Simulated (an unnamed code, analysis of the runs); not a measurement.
## Scatterers in a Tl chain started as a zigzag

Wanted: T(E), conductance and thermopower of the chain with each of a few defects.

Program: the unnamed code. Level of theory: DFT LDA, plane waves, PAW; relaxation of a chain's period, in the first sound run; inputs show where later runs differ. Results are calculated unless marked as measured.

Report form: the programs' logs are mostly left out.

In doubt: too few empty bands were carried (step 7), so the values of those runs are not to be relied on.

## (1) The structure

The cell holds 2 atoms: 2 Tl. Its edges and angles: a = 9.000 Å, b = 7.500 Å, c = 4.865 Å, α = 90.0°, β = 90.0°, γ = 90.0°. Vacuum lies along a and b. The structure's axis is c.

## (2) Relaxing the period

Band widths follow the bond lengths, so the chain is relaxed first. The atoms and the third cell vector are free; the box across stays fixed as vacuum. Moments are seeded so that a magnetic state can form if it lies lower. A Fermi-Dirac smearing is set since the result may be a metal. The pressure printed is a third of the stress's trace over the whole box, vacuum included; only the stress along the axis is relaxed.

input.yaml

```yaml
crystal:
  lattice:
    - [9.0, 0.0, 0.0]
    - [0.0, 7.5, 0.0]
    - [0.0, 0.0, 4.8650412367]
  atoms:
    - { symbol: Tl, position: [0.428144769, 0.5, 0.0], spin: 0.5 }
    - { symbol: Tl, position: [0.571855231, 0.5, 0.5], spin: 0.5 }
magnetization:
  spin_polarized: true
kpoints:
  mp_grid: { grid: [1, 1, 17] }
scf:
  occupations: { method: fermi_dirac, width: 0.05 }
hamiltonian:
  xc: lda
relax:
  cell: { fix: [a, b, alpha, beta, gamma] }
  max_steps: 60
```

Command:

```
> dft run input.yaml --threads 4 --pin off --max-ram 8192MiB --backend cpu --events-out ev --progress --plain --runs-dir out
```

Run time: 26 s. Hardware: 4 threads of Arm Neoverse V2, shared host; peak memory 0.55 GiB; 94 s of CPU time.

Step by step:

```tsv
step	energy less that of the first step (eV)	largest force component (eV/Å)	pressure (GPa)	volume (Å³)
1	0.0000	0.4793	0.52	328.39
2	-0.0602	0.0609	0.10	331.83
3	-0.0623	0.0286	0.05	330.95
4	-0.0774	0.1152	-0.17	323.30
5	-0.0910	0.3741	-0.45	307.36
6	-0.1608	0.4646	-0.51	290.94
7	-0.3035	0.1499	-0.32	274.96
8	-0.4214	0.1533	-0.14	258.99
9	-0.5581	0.3425	-0.17	242.74
10	-0.8397	0.2435	-0.51	226.72
11	-1.0974	0.2090	-0.61	210.70
12	-1.1738	0.0804	0.06	194.69
13	-1.0456	0.3390	-1.12	207.18
14	-1.1891	0.0325	-0.09	197.62
15	-1.1904	0.0366	-0.14	199.17
16	-1.1908	0.0036	-0.17	199.04
17*	-1.1893	0.0034	-0.18	199.04
```

Relaxation steps marked * repeat the geometry before them on a plane-wave basis chosen anew for their cell, so energy and pressure can jump there. Relaxation step 13 was tried and not accepted.

The run keeps the 8 symmetry operations that it works with, so distortions that break them were not tested.

```tsv
cell as run	before	after	change
c (Å)	4.865	2.949	-39.4 %
```

The atoms that moved most (Å, along periodic axes as changes of fractional coordinates times the final cell, across vacuum about the mean position):

```tsv
atom	dx	dy	dz	length
Tl1	-0.816	0.000	0.000	0.816
Tl2	0.816	0.000	0.000	0.816
```

Final coordinates:

```xyz
2
Lattice="9.0000 0.0000 0.0000 0.0000 7.5000 0.0000 0.0000 0.0000 2.9488" Properties=species:S:1:pos:R:3
Tl    3.0371    3.7500    0.0000
Tl    5.9629    3.7500    1.4744
```

This step gave:

```yaml
energy_at_zero_smearing: -22291.5934 eV
cell_length_along_the_wire: 2.949 Å
```

The cell's length comes to 2.949 Å with no moment. That is -39 % against the start, more than a small adjustment.

The cell shrank by 39.4 % in its periodic edges. From the first step to the last the energy fell by 1.189 eV, across changes of basis, and the largest move was 0.82 Å (Tl1 and 1 other atom alike).

## (3) The perfect wire

This step: DFT LDA, plane waves, PAW; channels and complex bands of a perfect chain (unnamed code).

At the relaxed period the Bloch states of the perfect chain are found at each energy: those that move forward count the open channels, and those that decay describe how a disturbance dies away inside the wire itself. An energy step of 0.035 eV is under the 0.039 eV that the program asks for its thermal average at 300 K.

input.yaml

```yaml
crystal:
  lattice:
    - [9.0, 0.0, 0.0]
    - [0.0, 7.5, 0.0]
    - [0.0, 0.0, 2.9487535728]
  atoms:
    - { symbol: Tl, position: [0.337457685, 0.5, 0.0] }
    - { symbol: Tl, position: [0.662542315, 0.5, 0.5] }
kpoints:
  mp_grid: { grid: [1, 1, 28] }
scf:
  occupations: { method: fermi_dirac, width: 0.05 }
hamiltonian:
  xc: lda
output:
  transmission:
    e_range: [-2, 2]
    de: 0.035
    kmesh: [1, 1]
    reduced_basis: true
    leads: [[0, 0]]
```

Run time: 24 s. Hardware: 4 threads; peak memory 0.68 GiB.

Numbers from this step:

| Quantity | Value |
| --- | --- |
| energy at zero smearing | -22291.5871 eV |
| channels at the energy nearest the Fermi level, one spin | 4 |
| conductance of the lead as this run defines it | 4.000 G₀ |
| band gap | 0 eV |

Table of open channels of the lead, one spin by energy, zero at the Fermi level:

```tsv
energy (eV)	open channels of the lead, one spin
-2.00	0
-1.90	0
-1.79	0
-1.69	0
-1.58	0
-1.48	0
-1.37	0
-1.23	0
-1.12	0
-1.02	0
-0.92	2
-0.81	3
-0.70	3
-0.60	3
-0.49	4
-0.39	4
-0.28	4
-0.18	4
-0.07	4
-0.01	4
0.07	4
0.17	4
0.28	4
0.38	4
0.48	4
0.59	4
0.69	4
0.80	4
0.91	4
1.01	4
1.11	4
1.22	5
1.36	5
1.47	5
1.57	5
1.68	5
1.78	3
1.89	3
1.99	3
```

The slowest values at each energy, most degenerate partners merged, listed up to 1.5 1/Å. Table of Im kz of the slowest decaying states by energy, zero at the Fermi level:

```tsv
energy (eV)	decay 1 (Å⁻¹)	decay 2 (Å⁻¹)	decay 3 (Å⁻¹)	decay 4 (Å⁻¹)
-2.0000	0.101	0.453	0.519	0.727
-1.7550	0.0961	0.406	0.477	0.705
-1.5100	0.0849	0.350	0.430	0.681
-1.2650	0.0654	0.282	0.374	0.656
-0.9850	0.169	0.295	0.624	0.910
-0.7400	0.199	0.593	0.896	1.01
-0.4950	0.559	0.880	0.972	1.10
-0.2500	0.521	0.864	0.937	1.08
-0.0050	0.479	0.846	0.900	1.05
0.2400	0.432	0.827	0.862	1.02
0.4850	0.376	0.807	0.823	0.994
0.7650	0.297	0.774	0.781	0.961
1.0100	0.200	0.730	0.757	0.930
1.2550	0.682	0.731	0.899	0.988
1.5000	0.631	0.703	0.867	0.954
1.7450	0.0183	0.575	0.671	0.833
```

By hand: the program gives 4.5915 × 10^14 S/m² over the cell's cross-section of 67.50 Å² = 6.750 × 10^-19 m², so one cell conducts 3.099 × 10^-4 S. Divided by G0 = 2e²/h = 7.748 × 10^-5 S this is 4.00 G0, a resistance of 3.23 kΩ.

At the computed energy nearest the Fermi level there are 4 channels a spin, and the thermal average gives 4.00 G₀.

## (4) Relaxing the junction

This step: DFT LDA, plane waves, PAW; relaxation of a junction in a chain, ends held (unnamed code).

System of this step: Tl chain started as a zigzag, NO placed at the side, top site. The cell holds 16 atoms: 14 Tl, 1 N and 1 O. Its edges and angles: a = 9.000 Å, b = 7.500 Å, c = 20.641 Å, α = 90.0°, β = 90.0°, γ = 90.0°. Regions: held atoms, 12 atoms (12 Tl); free atoms, 4 atoms (2 Tl, 1 N and 1 O). Vacuum lies along a and b. The structure's axis is c.

4 atoms at the defect are free to relax, while 12 stay where the perfect chain has them, so that the ends still repeat as a lead.

input.yaml

```yaml
crystal:
  lattice:
    - [9.0, 0.0, 0.0]
    - [0.0, 7.5, 0.0]
    - [0.0, 0.0, 20.6412750099]
  atoms:
    - { symbol: Tl, position: [0.337457685, 0.5, 0.0] }
    - { symbol: Tl, position: [0.662542315, 0.5, 0.071428571] }
    - { symbol: Tl, position: [0.337457685, 0.5, 0.142857143] }
    - { symbol: Tl, position: [0.662542315, 0.5, 0.214285714] }
    - { symbol: Tl, position: [0.337457685, 0.5, 0.285714286] }
    - { symbol: Tl, position: [0.662542315, 0.5, 0.357142857] }
    - { symbol: Tl, position: [0.337457685, 0.5, 0.428571429] }
    - { symbol: Tl, position: [0.662542315, 0.5, 0.5] }
    - { symbol: Tl, position: [0.337457685, 0.5, 0.571428571] }
    - { symbol: Tl, position: [0.662542315, 0.5, 0.642857143] }
    - { symbol: Tl, position: [0.337457685, 0.5, 0.714285714] }
    - { symbol: Tl, position: [0.662542315, 0.5, 0.785714286] }
    - { symbol: Tl, position: [0.337457685, 0.5, 0.857142857] }
    - { symbol: Tl, position: [0.662542315, 0.5, 0.928571429] }
    - { symbol: "N", position: [0.337457685, 0.77936, 0.428571429], spin: 0.3 }
    - { symbol: O, position: [0.337457685, 0.93536, 0.452794738], spin: 0.3 }
magnetization:
  spin_polarized: true
kpoints:
  mp_grid: { grid: [1, 1, 3] }
scf:
  occupations: { method: fermi_dirac, width: 0.05 }
hamiltonian:
  xc: lda
relax:
  constraints: [{ sites: [0, 1, 2, 3, 4, 5, 8, 9, 10, 11, 12, 13] }]
  f_tol: 0.03
  max_steps: 40
```

It took 7.8 min on 4 threads; peak memory 2.6 GiB; 23 min of CPU time.

Relaxation path (22 of 23):

```tsv
step	energy less that of the first step (eV)	largest force component (eV/Å)
1	0.0000	6.5863
2	-0.2972	4.5777
3	-0.5277	2.1313
4	-0.6239	0.1915
5	-0.6818	0.2056
6	-0.7460	0.4066
7	-0.8156	0.7942
8	-0.8843	0.4900
9	-0.9259	0.2705
10	-0.9571	0.6827
11	-0.9825	0.8396
13	-1.0211	0.4521
14	-1.0335	0.1809
15	-1.0390	0.1126
16	-1.0443	0.0705
17	-1.0492	0.1458
18	-1.0515	0.1640
19	-1.0532	0.1358
20	-1.0542	0.0830
21	-1.0543	0.2163
22	-1.0547	0.0257
23	-1.0547	0.0259
```

The atoms that moved most (Å):

```tsv
atom	dx	dy	dz	length
N15	1.001	-0.113	1.786	2.051
O16	1.287	-0.133	1.382	1.893
Tl8	0.338	0.665	-0.010	0.746
Tl7	0.180	0.464	-0.022	0.498
```

This step gave:

```yaml
energy_at_zero_smearing: -156967.2178 eV
```

The largest force component on a free atom ends at 0.026 eV/Å, under the limit of 0.03. N ends nearest to O at 1.19 Å, Tl at 2.50 Å and Tl at 2.51 Å. 2 atoms of the wire itself, hydrogen apart, moved by over 0.45 Å, up to 0.75 Å.

## (5) Transmission

This step: DFT LDA, plane waves, PAW; transmission of a junction in a chain (unnamed code).

The cell is now read as a scatterer between two semi-infinite leads, named by two sites one period apart. The scattering states in its self-consistent potential are matched to the leads' states at each energy. One point across is taken, as for a wire in vacuum.

input.yaml

```yaml
crystal:
  lattice:
    - [9.0, 0.0, 0.0]
    - [0.0, 7.5, 0.0]
    - [0.0, 0.0, 20.6412750099]
  atoms:
    - { symbol: Tl, position: [0.337457685, 0.5, 0.0] }
    - { symbol: Tl, position: [0.662542315, 0.5, 0.071428571] }
    - { symbol: Tl, position: [0.337457685, 0.5, 0.142857143] }
    - { symbol: Tl, position: [0.662542315, 0.5, 0.214285714] }
    - { symbol: Tl, position: [0.337457685, 0.5, 0.285714286] }
    - { symbol: Tl, position: [0.662542315, 0.5, 0.357142857] }
    - { symbol: Tl, position: [0.3574248945, 0.5618786604, 0.4275173083] }
    - { symbol: Tl, position: [0.7000911672, 0.5887105565, 0.4995300581] }
    - { symbol: Tl, position: [0.337457685, 0.5, 0.571428571] }
    - { symbol: Tl, position: [0.662542315, 0.5, 0.642857143] }
    - { symbol: Tl, position: [0.337457685, 0.5, 0.714285714] }
    - { symbol: Tl, position: [0.662542315, 0.5, 0.785714286] }
    - { symbol: Tl, position: [0.337457685, 0.5, 0.857142857] }
    - { symbol: Tl, position: [0.662542315, 0.5, 0.928571429] }
    - { symbol: "N", position: [0.4487123118, 0.764295896, 0.5151082064] }
    - { symbol: O, position: [0.4804731777, 0.9176685432, 0.5197548336] }
kpoints:
  mp_grid: { grid: [1, 1, 6] }
scf:
  occupations: { method: fermi_dirac, width: 0.05 }
hamiltonian:
  xc: lda
output:
  transmission:
    e_range: [-2, 2]
    de: 0.035
    kmesh: [1, 1]
    reduced_basis: true
    leads: [[12, 0]]
  dos: { projected: true, e_range: [-4, 3] }
  write_potential: true
  write_density: true
  volumetric_format: npy
```

It took 79 s on 4 threads; peak memory 2.6 GiB.

Numbers from this step:

- energy at zero smearing: -156967.2072 eV
- transmission at the energy nearest the Fermi level, one spin: 2.925
- step of the lead's Hamiltonian: 89.4 meV
- conductance of the junction: 2.915 G₀

The transmission, one spin by energy, zero at the Fermi level:

energy (eV), transmission, one spin and a bar:
```
   -2.000       0.00 
   -1.790       0.00 
   -1.615       0.00 
   -1.405       0.00 
   -1.195       0.00 
   -0.985       1.54 ##############
   -0.810       1.64 ###############
   -0.775       1.71 ################
   -0.600       1.93 ##################
   -0.390       2.73 ##########################
   -0.215       2.96 ############################
   -0.145       2.98 ############################
   -0.005       2.93 ###########################
    0.205       2.68 #########################
    0.415       2.59 ########################
    0.590       2.71 #########################
    0.800       2.90 ###########################
    1.010       3.01 ############################
    1.185       2.96 ############################
    1.395       3.20 ##############################
    1.430       3.20 ##############################
    1.605       3.07 #############################
    1.815       1.45 ##############
```

The open channels of the lead, one spin by energy, zero at the Fermi level:

```tsv
energy (eV)	open channels of the lead, one spin
-1.090	0
-0.985	2
-0.915	2
-0.810	3
-0.705	3
-0.600	3
-0.495	4
-0.390	4
-0.285	4
-0.215	4
-0.110	4
-0.005	4
0.100	4
0.205	4
0.310	4
0.415	4
0.485	4
0.590	4
0.695	4
0.800	4
0.905	4
1.010	4
1.115	4
1.185	4
1.290	5
1.395	5
1.500	5
1.605	5
1.710	3
1.815	3
1.885	3
```

Projected DOS an atom over height of the atomic layer and energy from the Fermi level. Layers: Tl Tl Tl Tl Tl Tl Tl TlNO Tl Tl Tl Tl Tl Tl (hydrogen named only where alone); broadened by a Gaussian of 0.15 eV, since few k-points sample the long cell.

Values in states/eV, 22 rows by 14 columns, each cell a mean:
```
0.98 1.11 1.08 0.96 0.90 0.93 0.67 0.34 0.54 0.86 0.90 0.88 1.16 1.10
0.72 0.94 1.11 0.70 0.67 0.90 0.57 0.39 0.46 0.89 0.68 0.55 1.02 1.01
0.44 0.61 0.84 0.50 0.54 0.75 0.53 0.50 0.54 0.81 0.50 0.42 0.77 0.66
0.54 0.53 0.52 0.46 0.54 0.79 0.48 0.59 0.51 0.75 0.54 0.47 0.49 0.51
0.81 0.66 0.43 0.51 0.73 0.94 0.56 0.81 0.55 0.94 0.76 0.62 0.40 0.62
0.76 0.61 0.56 0.66 0.78 0.80 0.54 0.84 0.62 0.89 0.81 0.69 0.56 0.64
0.64 0.71 0.83 0.95 0.93 0.79 0.56 0.76 0.56 0.81 0.97 0.96 0.83 0.70
0.96 1.16 1.09 1.17 1.08 0.88 0.74 0.72 0.69 0.83 1.10 1.18 1.13 1.15
1.19 1.17 1.02 0.99 0.87 0.74 0.74 0.54 0.68 0.69 0.82 0.97 1.02 1.18
0.82 0.60 0.68 0.60 0.68 0.79 0.85 0.66 0.82 0.79 0.67 0.61 0.67 0.60
0.22 0.20 0.26 0.21 0.28 0.44 0.47 0.35 0.47 0.45 0.28 0.21 0.26 0.20
0.01 0.02 0.02 0.02 0.02 0.04 0.04 0.03 0.04 0.04 0.02 0.02 0.02 0.02
0.00 0.00 0.00 0.00 0.00 0.00 0.00 0.00 0.00 0.00 0.00 0.00 0.00 0.00
0.00 0.00 0.00 0.00 0.00 0.00 0.00 0.00 0.00 0.00 0.00 0.00 0.00 0.00
0.00 0.00 0.00 0.00 0.00 0.00 0.00 0.00 0.00 0.00 0.00 0.00 0.00 0.00
0.00 0.00 0.00 0.00 0.00 0.00 0.00 0.00 0.00 0.00 0.00 0.00 0.00 0.00
0.00 0.00 0.00 0.00 0.00 0.00 0.00 0.00 0.00 0.00 0.00 0.00 0.00 0.00
0.01 0.02 0.01 0.01 0.01 0.01 0.01 0.00 0.01 0.01 0.01 0.01 0.01 0.02
0.11 0.26 0.12 0.23 0.16 0.15 0.21 0.07 0.19 0.13 0.16 0.21 0.13 0.25
0.36 0.55 0.37 0.50 0.39 0.38 0.44 0.17 0.41 0.34 0.37 0.47 0.38 0.53
0.56 0.32 0.53 0.33 0.41 0.29 0.34 0.14 0.34 0.29 0.38 0.32 0.52 0.32
0.28 0.14 0.27 0.15 0.21 0.14 0.19 0.07 0.19 0.14 0.20 0.15 0.26 0.14
```
Columns: height of the atomic layer (Å) from 0 to 19.2 (not evenly spaced); rows upwards: energy from the Fermi level (eV) from -3.98 to 1.47.

By hand: the program gives 3.3458 × 10^14 S/m² over the cell's cross-section of 67.50 Å² = 6.750 × 10^-19 m², so one cell conducts 2.258 × 10^-4 S. Divided by G0 = 2e²/h = 7.748 × 10^-5 S this is 2.91 G0, a resistance of 4.43 kΩ.

The conductance is 2.91 G₀, with 4 channels a spin open in the lead. The lead's Hamiltonian steps by 89.4 meV, which the program calls too much for a lead. The largest term of the program's error estimate is 6 %.

## (6) Landauer integrals

This step: Landauer integrals over the computed T(E), interpolated linearly between its energies (analysis of the runs above).

Conductance and thermopower are moments of T(E) over the thermal window; sliding the window along E stands for a gate that leaves T(E) rigid.

This step gave:

```
conductance at 300 K, interpolated from T(E) : 2.914 G₀
thermopower at 300 K                         : 2.209 μV/K
Lorenz number over L0                        : 0.9929
```

T(E) held rigid; rough near sharp steps of T(E). Table of conductance at 300 K by shift of the leads' level:

```tsv
shift of the leads' level (eV)	conductance at 300 K (G₀)
-1.10	0.0544
-0.95	1.12
-0.85	1.35
-0.70	1.71
-0.60	1.97
-0.45	2.58
-0.30	2.86
-0.20	2.96
-0.05	2.95
0.10	2.80
0.20	2.69
0.35	2.59
0.45	2.61
0.60	2.72
0.75	2.86
0.85	2.93
1.00	3.00
1.15	3.01
1.25	3.11
1.40	3.20
1.50	3.18
1.65	2.58
```

T(E) held rigid; rough near sharp steps of T(E). The thermopower at 300 K by shift of the leads' level:

```tsv
shift of the leads' level (eV)	thermopower at 300 K (μV/K)
-1.10	-338
-0.95	-19.1
-0.85	-20.6
-0.70	-18.7
-0.60	-8.51
-0.45	-8.42
-0.30	-3.27
-0.20	-1.35
-0.05	1.43
0.10	3.15
0.20	2.82
0.35	0.331
0.45	-1.32
0.60	-2.35
0.75	-2.09
0.85	-1.61
1.00	-0.660
1.15	-0.675
1.25	-2.74
1.40	-0.203
1.50	1.78
1.65	30.4
```

The two levels move by half the bias each and T(E) is held rigid. Current from the zero-bias T(E) against bias:

```tsv
bias (V)	current from the zero-bias T(E) (μA)
0.000	0
0.100	22.6
0.200	45.0
0.300	67.3
0.400	89.3
0.500	111
0.600	132
0.700	153
0.800	174
0.900	194
1.000	214
1.100	233
1.200	252
1.300	270
1.400	288
1.500	305
1.600	322
1.700	339
1.800	355
1.900	371
2.000	386
```

By hand, Mott's formula: S = −(π²k²T/3e) d ln T/dE, and π²k²T/3e = 7.33 μV/K × eV at 300 K. The computed T is 2.97 at -0.075 eV and 2.85 at +0.065 eV, so d ln T/dE ≈ -0.302 per eV and S ≈ 2.21 μV/K, against 2.21 from the integrals.

The thermopower is 2.21 μV/K. The Lorenz ratio is 0.99, where the Wiedemann-Franz law gives 1. Moving the level by up to 0.1 eV either way gives 0.54 to 3.2 μV/K.

## (7) Transmission between the leads

This step: DFT LDA, plane waves, PAW; transmission of a junction in a chain; changed: crystal.symmetry = {"detect": false}, kpoints.mp_grid.grid = [1, 1, 4], scf.n_extra_bands = 1 (unnamed code).

The atoms of the transmission run (NO placed at the side, top site) are kept and the input is varied, to see whether the result depends on it.

input.yaml, as its differences from that of step 5:

```diff
@@ -22,6 +22,8 @@
     - { symbol: O, position: [0.4804731777, 0.9176685432, 0.5197548336] }
+  symmetry: { detect: false }
 kpoints:
-  mp_grid: { grid: [1, 1, 6] }
+  mp_grid: { grid: [1, 1, 4] }
 scf:
   occupations: { method: fermi_dirac, width: 0.05 }
+  n_extra_bands: 1
 hamiltonian:
```

Run time: 72 s. Hardware: 4 threads; peak memory 1.9 GiB; 4.3 min of CPU time.

Residual by cycle:

cycle, log10 residual and a bar from the least value:
```
        1        0.5 ##############################
        2       -0.3 ###########################
        3       -1.6 ######################
        4       -2.7 #################
        5       -3.2 ################
        6       -3.9 #############
        7       -4.5 ###########
        8       -5.3 ########
        9       -6.2 ####
       10       -7.3
```

The run finished with changed settings (crystal.symmetry = {"detect": false}, kpoints.mp_grid.grid = [1, 1, 4] and scf.n_extra_bands = 1); it serves as a test.

The two runs compared:

```tsv
quantity	this run	sound run	difference
energy at zero smearing (eV)	-156967.21	-156967.21	-3.3e-4
transmission at the energy nearest the Fermi level, one spin	2.9182	2.9255	-0.00723
step of the lead's Hamiltonian (meV)	89.7	89.4	0.300
conductance of the junction (G₀)	2.9077	2.9148	-0.00714
```

## (8) What came out

| Quantity | Value |
| --- | --- |
| conductance of the perfect wire | 4.00 G₀ |
| conductance, NO placed at the side, top site | 2.91 G₀ |
| thermopower, NO placed at the side, top site | 2.21 μV/K |

What this shows: Summed over the computed window, 65 % of the lead's open channels pass the defect; the conductance at 300 K is 2.91 G₀. With NO placed at the side, top site, 73 % of the conductance of that run's own lead (4.00 G₀) is left. Transport is coherent and elastic here: the atoms are frozen, so scattering by vibrations plays no part. With NO placed at the side, top site several atoms of the wire itself moved far in the relaxation, so the changed stretch between the held leads may scatter as well as the defect. Adsorbates are named by the site where they were placed; the distances after each relaxation show where they ended. Spin-orbit coupling is left out, which matters for the bands of heavy atoms. In 2 runs the program finds the step of the lead's Hamiltonian too large, so longer leads may change the transmission. The box is narrow for bonds this long, so the chain feels its sideways images. The adsorbed N moved by 2.1 Å in the relaxation, so the site named is where it was put. A cell with an odd number of electrons ran without spin; a level of the scatterer near the Fermi level could split if spin were allowed. The program marked the mesh across the current as unconverged: one point across may be too few, as where atoms come near their images or a face has no vacuum.

[Logs are printed without paths, hosts, clocks, repeated set-up lines and the standing remarks that a program may print on its own settings, such as how far it seeks lower states.]

[Hosts, paths, dates, database ids (printed as entryN), source tags and the programs' standing remarks are cut or masked in the printed files.]
